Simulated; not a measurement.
# Calculated records

**I(V) of Pt(111) + 3 layers Os(0001) / 5.0 Å vacuum / Pt(111)**

The cell holds 25 atoms: 22 Pt and 3 Os. Its edges and angles: a = 2.773 Å, b = 2.773 Å, c = 70.666 Å, α = 90.0°, β = 90.0°, γ = 120.0°. It derives from Pt and Os. Regions: left lead, 14 atoms (11 Pt and 3 Os); right lead, 11 atoms (11 Pt). Vacuum lies along c.

* method: plane-wave DFT, PBE, PAW files; density and current solved under bias between two reservoirs (Landauer), atoms on ideal sites; PAW set soft_1 (and 1 further level or step)
* program: unnamed code
* settings of one run: cutoff 420 eV, 8×8×1 k-mesh, Fermi-Dirac occupations, smearing width 0.1 eV, lead face Pt(111), overlayer Os(0001), overlayer layers 3, gap 5 A, plane to plane, PAW set soft 1
* cost: 1 run, 15 min in all on 4 threads of Arm Neoverse V2, shared host (the runs of this entry)
* notes: The program’s warnings: xc potential rough in thin density. Spin-orbit coupling is left out, which matters for Os and Pt.
* conductance at 0 V: 1.1e14 S/m²
* current density at -1 V: -7.50e13 A/m²
* current density at -0.5 V: -4.83e13 A/m²
* current density at 0.5 V: 5.04e13 A/m²
* current density at 1 V: 9.73e13 A/m²
* voltage drop at 1 V: 0.980 V

The junction passes 9.7e13 A/m² at 1 V and has a conductance of 1.1e14 S/m² at 0 V. With 0.097 G0 per surface cell the junction lies between tunnelling and contact.

[Hosts, paths, dates, database ids (printed as entryN), source tags and the programs' standing remarks are cut or masked in the printed files.]
